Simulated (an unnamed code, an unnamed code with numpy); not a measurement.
## GaN (2H polytype, cell built by hand): Seebeck coefficient, 300 K against p-type doping, fitted and tested on a withheld row

System: GaN (2H polytype, cell built by hand), 2 Ga and 2 N in the cell, space group P6_3mc. Cell as run: a = 3.183, b = 3.183, c = 5.184 Å, angles 90.0, 90.0, 120.0°, 4 atoms. From the study “Carriers in GaN (2H polytype, cell built by hand)”.

Method: DFT r2SCAN, scalar-relativistic, plane waves, PAW; PAW set soft_1 (unnamed code). Settings shared by all rows: cutoff 600 eV. Semilocal functionals usually give gaps that are too small, and light masses that are too light along with them. Spin–orbit coupling is left out, which can shift and split bands of the heavier elements. The cell was built by hand with ideal stacking and relaxed free-standing, without a substrate.

Boltzmann transport in rigid bands with a constant relaxation time, without phonon drag. Mean of the diagonal.

Computed values, one withheld:

```
p-type doping (cm⁻³)  Seebeck coefficient, 300 K (μV/K)
            1.000e17                              814.8
            1.000e18                              616.4
            3.000e18                              521.9
            1.000e19                              418.7
            3.000e19                                  ?
            1.000e20                              227.4
            3.000e20                              147.3
            1.000e21                               79.2
```

Choose a law, fit it, and give the withheld Seebeck coefficient, 300 K (p-type doping = 3.000e19 cm⁻³).

**Law.** For a non-degenerate semiconductor the Seebeck coefficient moves by (k/e) ln 10 = 198 μV/K for each decade of carriers, a straight line in log10 n. Only rows with |S| over 200 μV/K (a picked bound, near the onset of degeneracy) and past any maximum of |S| are used. In symbols, S = c0 + c1 log10 n, with Seebeck coefficient, 300 K in μV/K.

**Fit.** Least squares on 5 rows: the means are 18.4954 for log10 n and 519.84 for the value; the sums about the means are Sxx = 5.00042 and Sxy = -979.997. So c1 = Sxy/Sxx = -195.983 and c0 = 519.84 − c1 × 18.4954 = 4144.62.

```
p-type doping (cm⁻³)  log10 n  computed     fit  computed − fit
            1.000e17       17     814.8  812.91            1.89
            1.000e18       18     616.4  616.93           -0.53
            3.000e18   18.477     521.9  523.44           -1.54
            1.000e19       19     418.7  420.94           -2.24
            1.000e20       20     227.4  224.96            2.44
```

The slope is -196 μV/K a decade, 99 % of the non-degenerate 198.

**Prediction.** At p-type doping = 3.000e19 cm⁻³, log10 n = 19.477, so the law predicts 327.46 μV/K. The computed value is 325.6 μV/K, 1.86 below the prediction (0.6 % of it). The row lies between fitted rows, so this is an interpolation. The miss is about equal to the rms residual of the fit, 1.86.

Measured cost of this study's runs, whether or not they are used above (unnamed code, r2SCAN, GaN, 4 atoms, cutoff 600 eV), all on 4 threads of Intel Xeon at 2.50GHz (Skylake/Cascade Lake), shared host:

| run | k-mesh | dense mesh | runs | wall time |
| --- | --- | --- | --- | --- |
| SCF | 6×6×4 | – | 1 | 4.3 s |
| cell relaxation | 9×9×6 | – | 2 | 16 to 43 s each |
| SCF, dense-mesh levels and bands, from a saved state | 9×9×6 | 18×18×8 | 1 | 20 s |
| SCF and states at listed k-points, from a saved state | 9×9×6 | – | 1 | 13 s |

Each time is that of one step. Some steps read the files of earlier runs, which need not all be listed here.

[Launcher and loader lines and one remark on files are left out of these logs.]

[Logs are printed without paths, hosts, clocks, repeated set-up lines and the standing remarks that a program may print on its own settings, such as how far it seeks lower states.]

[Hosts, paths, dates, database ids (printed as entryN), source tags and the programs' standing remarks are cut or masked in the printed files.]
